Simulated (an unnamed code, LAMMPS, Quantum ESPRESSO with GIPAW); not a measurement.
# P4Li8S14: from melt to NMR spectrum, part 3 of 3

LAMMPS, the unnamed code and Quantum ESPRESSO with GIPAW; PBE.

So far. Step 1 (Melt and quench): After the quench: O replaced by S; the volume is scaled by 1.85. Step 3 (Field gradients): The largest coupling is 36.1 MHz, on S13 (bridging P-S-P).

## Step 5: Magnetic response

Level of this step: DFT, PBE, plane-wave PAW (pslibrary 1.0.0 recipes), scalar-relativistic, GIPAW shieldings (Quantum ESPRESSO with GIPAW).

Linear response to a magnetic field of long wavelength gives the induced current, and from it the shielding tensor of every atom at once.

Contents of nmr.in:

```
&inputgipaw
  job = 'nmr'
  prefix = 'x'
  tmp_dir = './tmp/'
  restart_mode = 'from_scratch'
  verbosity = 'low'
  q_gipaw = 0.01
  spline_ps = .true.
  conv_threshold = 1.0d-12
  use_nmr_macroscopic_shape = .false.
  pawproj(1) = .true.
  pawproj(2) = .true.
  pawproj(3) = .true.
/
```

Started as:

```bash
> mpirun -np 8 gipaw.x -in nmr.in > nmr.out
```

The program printed:

```text
[banner, memory and clock lines left out]
[a note of our patched build left out]

     Parallelizing q-star over 1 images

     IMPORTANT: XC functional enforced from input :
     Exchange-correlation= PBE
                           (   1   4   3   4   0   0   0)
     Any further DFT definition will be discarded
     Please, verify this is what you really want

[...]
alpha_pv=     90.4414 eV

     spline_ps is .false., expect some extrapolation errors

     q-space interpolation up to    60.00 Rydberg

     GIPAW job: nmr
     NMR macroscopic correction: no
[...]
Computing the magnetic susceptibility     isolve=0    ethr=  0.1000E-11
     Starting from scratch
     k-point #    1 of     4      pool #  1
[...]
End of magnetic susceptibility calculation

     f-sum rule (1st term):
          -126.2487         -0.0541         -0.0588
            -0.0603       -127.2491         -0.0175
            -0.0547         -0.0178       -127.2716

     f-sum rule (2nd term):
            -1.6732          0.0058         -0.0002
             0.0060         -1.6571          0.0115
            -0.0003          0.0109         -1.6467

     f-sum rule (should be  -128.8808):
          -127.9219         -0.0483         -0.0590
            -0.0544       -128.9062         -0.0060
            -0.0550         -0.0068       -128.9183

[... susceptibilities left out ...]
     Contributions to the NMR chemical shifts: -------------------------------

     Macroscopic shape contribution in ppm:                    0.00
             0.0000          0.0000          0.0000
             0.0000          0.0000          0.0000
             0.0000          0.0000          0.0000

     Core contribution in ppm:

     Atom  1  P   pos: (  0.051706  0.793350  0.150678)  core sigma:         908.79
     Atom  2  P   pos: (  0.812320  0.155844  0.969272)  core sigma:         908.79
     Atom  3  P   pos: (  0.490947  0.105883  0.358339)  core sigma:         908.79
     Atom  4  P   pos: (  0.616339  0.978203  0.664897)  core sigma:         908.79
     Atom  5  Li  pos: (  0.132527  1.138930 -0.027726)  core sigma:           0.00
     Atom  6  Li  pos: (  0.539547  0.425485  0.628518)  core sigma:           0.00
     Atom  7  Li  pos: (  1.075941  0.186680  0.189486)  core sigma:           0.00
     Atom  8  Li  pos: (  0.678109  0.323749 -0.004887)  core sigma:           0.00
     Atom  9  Li  pos: (  0.503662  0.966985  1.199933)  core sigma:           0.00
     Atom 10  Li  pos: ( -0.140222  0.629399  1.052278)  core sigma:           0.00
     Atom 11  Li  pos: (  0.775747  0.603102  0.318597)  core sigma:           0.00
     Atom 12  Li  pos: (  0.139853  0.859388  0.586456)  core sigma:           0.00
     Atom 13  S   pos: (  0.531172  1.026611  0.369619)  core sigma:         979.79
     Atom 14  S   pos: (  0.142734  0.580471  0.341038)  core sigma:         979.79
     Atom 15  S   pos: ( -0.201514  0.040114  1.296039)  core sigma:         979.79
     Atom 16  S   pos: (  0.030487  1.041654  0.310070)  core sigma:         979.79
     Atom 17  S   pos: (  0.397450  0.137244  0.077792)  core sigma:         979.79
[...]
Atom 26  S   pos: (  0.385586  0.976343  0.842325)  core sigma:         979.79

     Bare contribution in ppm:

     Atom  1  P   pos: (  0.051706  0.793350  0.150678)  bare sigma:         -41.61
[...]
Atom  2  P   pos: (  0.812320  0.155844  0.969272)  bare sigma:         -41.63
[...]
Atom  3  P   pos: (  0.490947  0.105883  0.358339)  bare sigma:         -42.40
[...]
Atom  4  P   pos: (  0.616339  0.978203  0.664897)  bare sigma:         -40.00
[...]
Atom  5  Li  pos: (  0.132527  1.138930 -0.027726)  bare sigma:          13.19
[...]
Atom  6  Li  pos: (  0.539547  0.425485  0.628518)  bare sigma:          12.83
[...]
Atom  2  P   pos: (  0.812320  0.155844  0.969272)  Total sigma:         176.18
[...]
P       2    anisotropy:    103.49    eta:    0.2237
[...]
Atom  3  P   pos: (  0.490947  0.105883  0.358339)  Total sigma:         157.11
[...]
P       3    anisotropy:     75.87    eta:    0.2212
[...]
Atom  4  P   pos: (  0.616339  0.978203  0.664897)  Total sigma:         182.89
[...]
P       4    anisotropy:    157.27    eta:    0.5985
[...]
Atom  5  Li  pos: (  0.132527  1.138930 -0.027726)  Total sigma:          80.39
[...]
Li      5    anisotropy:    -11.46    eta:    0.1186
[...]
Atom  6  Li  pos: (  0.539547  0.425485  0.628518)  Total sigma:          81.13
[...]
Li      6    anisotropy:     -6.52    eta:    0.0762
[...]
Atom  7  Li  pos: (  1.075941  0.186680  0.189486)  Total sigma:          82.68
[...]
Li      7    anisotropy:     -4.91    eta:    0.3779
[...]
Atom  8  Li  pos: (  0.678109  0.323749 -0.004887)  Total sigma:          81.52
[...]
Li      8    anisotropy:     -6.85    eta:    0.6274
[...]
Atom  9  Li  pos: (  0.503662  0.966985  1.199933)  Total sigma:          81.71
[...]
Li      9    anisotropy:     -1.72    eta:    0.9395
[...]
Atom 10  Li  pos: ( -0.140222  0.629399  1.052278)  Total sigma:          81.78
[...]
Li     10    anisotropy:     -7.89    eta:    0.4478
[...]
Atom 11  Li  pos: (  0.775747  0.603102  0.318597)  Total sigma:          80.58
[...]
Li     11    anisotropy:     -8.37    eta:    0.4274
[...]
Atom 12  Li  pos: (  0.139853  0.859388  0.586456)  Total sigma:          82.33
[...]
Li     12    anisotropy:      7.10    eta:    0.3894
[...]
Atom 13  S   pos: (  0.531172  1.026611  0.369619)  Total sigma:         129.82
[...]
S      13    anisotropy:   -185.50    eta:    0.7797
[...]
Atom 14  S   pos: (  0.142734  0.580471  0.341038)  Total sigma:         295.33
[...]
S      14    anisotropy:    480.33    eta:    0.2330
[...]
Atom 15  S   pos: ( -0.201514  0.040114  1.296039)  Total sigma:         281.40
[...]
S      15    anisotropy:    491.16    eta:    0.2572
[...]
Atom 16  S   pos: (  0.030487  1.041654  0.310070)  Total sigma:         290.45
[...]
S      16    anisotropy:    235.41    eta:    0.8061
[...]
Atom 17  S   pos: (  0.397450  0.137244  0.077792)  Total sigma:         272.20
[...]
S      17    anisotropy:    407.95    eta:    0.1663
[...]
Atom 18  S   pos: (  0.060972  0.343841  1.011552)  Total sigma:         271.75
[...]
S      18    anisotropy:    185.10    eta:    0.7629
[...]
Atom 19  S   pos: (  0.767746  0.681414 -0.019926)  Total sigma:         307.37
[...]
S      19    anisotropy:    546.62    eta:    0.1029
[...]
Atom 20  S   pos: (  0.152261  0.803612  1.219778)  Total sigma:         317.56
[...]
S      20    anisotropy:    424.48    eta:    0.5667
[...]
Atom 21  S   pos: (  0.843003  1.172099  0.729650)  Total sigma:         148.43
[...]
S      21    anisotropy:   -198.59    eta:    0.6520
[...]
Atom 22  S   pos: (  0.561709  0.303685  0.948107)  Total sigma:         318.62
[...]
S      22    anisotropy:    278.92    eta:    0.2664
[...]
Atom 23  S   pos: (  0.746307  0.259824  0.384350)  Total sigma:         357.41
[...]
S      23    anisotropy:    374.48    eta:    0.3077
[...]
Atom 24  S   pos: (  0.291443  0.178936  0.557141)  Total sigma:         296.46
[...]
S      24    anisotropy:    133.38    eta:    0.9278
[...]
Atom 25  S   pos: (  0.765426  0.718012  0.645863)  Total sigma:         327.66
[...]
S      25    anisotropy:    482.83    eta:    0.0308
[...]
Atom 26  S   pos: (  0.385586  0.976343  0.842325)  Total sigma:         397.14
[...]
S      26    anisotropy:    203.35    eta:    0.7474
[...]
```

This build of gipaw.x prints that it isn't audited and that its numbers are no references by themselves.

The f-sum rule, a check on cutoff and mesh, is missed by at most 0.96 electrons on its diagonal, or 0.04 an atom.

A miss over 0.008 electrons an atom is taken as too large, so these shieldings are not used. Thin k sampling, cutoff and PAW data all enter the sum rule, and none was varied here.

## Step 6: Sites, surroundings and quadrupolar couplings

The field gradients don't hang on that run, so they can still be read by class. Neighbours count within bond cut-offs, each next neighbour once. C_Q is for 7Li and 33S.

| atom | surroundings | further | mean bond (Å) | bridge angle (°) | C_Q (MHz) | η_Q |
| --- | --- | --- | --- | --- | --- | --- |
| P1 | Q0 | - | 2.064 | - | - | - |
| P2 | Q1 | next 1 P | 2.055 | 115 | - | - |
| P3 | Q1 | next 1 P | 2.070 | 107 | - | - |
| P4 | Q2 | next 2 P | 2.072 | 111 | - | - |
| Li5 | Li[4] | - | 2.359 | - | -0.172 | 0.57 |
| Li6 | Li[4] | - | 2.453 | - | -0.140 | 0.39 |
| Li7 | Li[6] | - | 2.643 | - | 0.051 | 0.90 |
| Li8 | Li[5] | - | 2.537 | - | -0.084 | 0.95 |
| Li9 | Li[4] | - | 2.579 | - | -0.101 | 0.60 |
| Li10 | Li[5] | - | 2.572 | - | 0.062 | 0.59 |
| Li11 | Li[4] | - | 2.430 | - | 0.107 | 0.50 |
| Li12 | Li[4] | - | 2.573 | - | -0.100 | 0.90 |
| S13 | bridging P-S-P | - | 2.162 | 107 | 36.1 | 0.56 |
| S14 | non-bridging P-S | near 3 Li | 2.056 | - | -30.9 | 0.05 |
| S15 | non-bridging P-S | near 4 Li | 2.057 | - | -30.6 | 0.27 |
| S16 | non-bridging P-S | near 3 Li | 2.029 | - | -31.7 | 0.25 |
| S17 | non-bridging P-S | near 3 Li | 2.040 | - | -32.4 | 0.16 |
| S18 | non-bridging P-S | near 1 Li | 1.987 | - | -30.1 | 0.14 |
| S19 | non-bridging P-S | near 4 Li | 2.113 | - | -29.6 | 0.13 |
| S20 | non-bridging P-S | near 3 Li | 2.059 | - | -31.6 | 0.06 |
| S21 | bridging P-S-P | - | 2.135 | 115 | 34.0 | 0.76 |
| S22 | non-bridging P-S | near 3 Li | 2.001 | - | -30.6 | 0.25 |
| S23 | non-bridging P-S | near 4 Li | 2.053 | - | -31.1 | 0.10 |
| S24 | non-bridging P-S | near 2 Li | 1.996 | - | -31.3 | 0.07 |
| S25 | non-bridging P-S | near 4 Li | 2.061 | - | -31.3 | 0.11 |
| S26 | non-bridging P-S | near 2 Li | 1.997 | - | -33.0 | 0.23 |

## Step 7: Results

```json
{
  "non-bridging anions per network cation": "3.00",
  "7Li, Li with 4 neighbours": "5 atoms, mean P_Q 0.13 MHz",
  "7Li, Li with 5 neighbours": "2 atoms, mean P_Q 0.08 MHz",
  "7Li, Li with 6 neighbours": "1 atom, mean P_Q 0.06 MHz",
  "33S, bridging P-S-P": "2 atoms, mean P_Q 37.56 MHz",
  "33S, non-bridging P-S": "12 atoms, mean P_Q 31.34 MHz"
}
```

The shieldings were not obtained, since the f-sum rule is missed by 0.96 electrons; the structure and its quadrupolar couplings stand. The cell shrank by 23.8 % in volume. The shares of structural units belong to this one small cell, cooled at 10 K/ps, and are not those of a real glass; strain and the lack of motion tend to raise C_Q of tetrahedral and modifier sites. The network was inherited from an oxide model and only relaxed after the swap, so homopolar bonds and edge-sharing tetrahedra are likely too rare.

[Banner, clock, file and message-heading lines were taken out of the pw.x and gipaw.x logs.]

[Logs are printed without paths, hosts, clocks, repeated set-up lines and the standing remarks that a program may print on its own settings, such as how far it seeks lower states.]

[Hosts, paths, dates, database ids (printed as entryN), source tags and the programs' standing remarks are cut or masked in the printed files.]

[Where a shifted k mesh is named, it is that of the shielding runs; field gradients and relaxations by the unnamed code can have run on the unshifted mesh.]

[This study's Quantum ESPRESSO runs used a patched development version (8.0dev).]
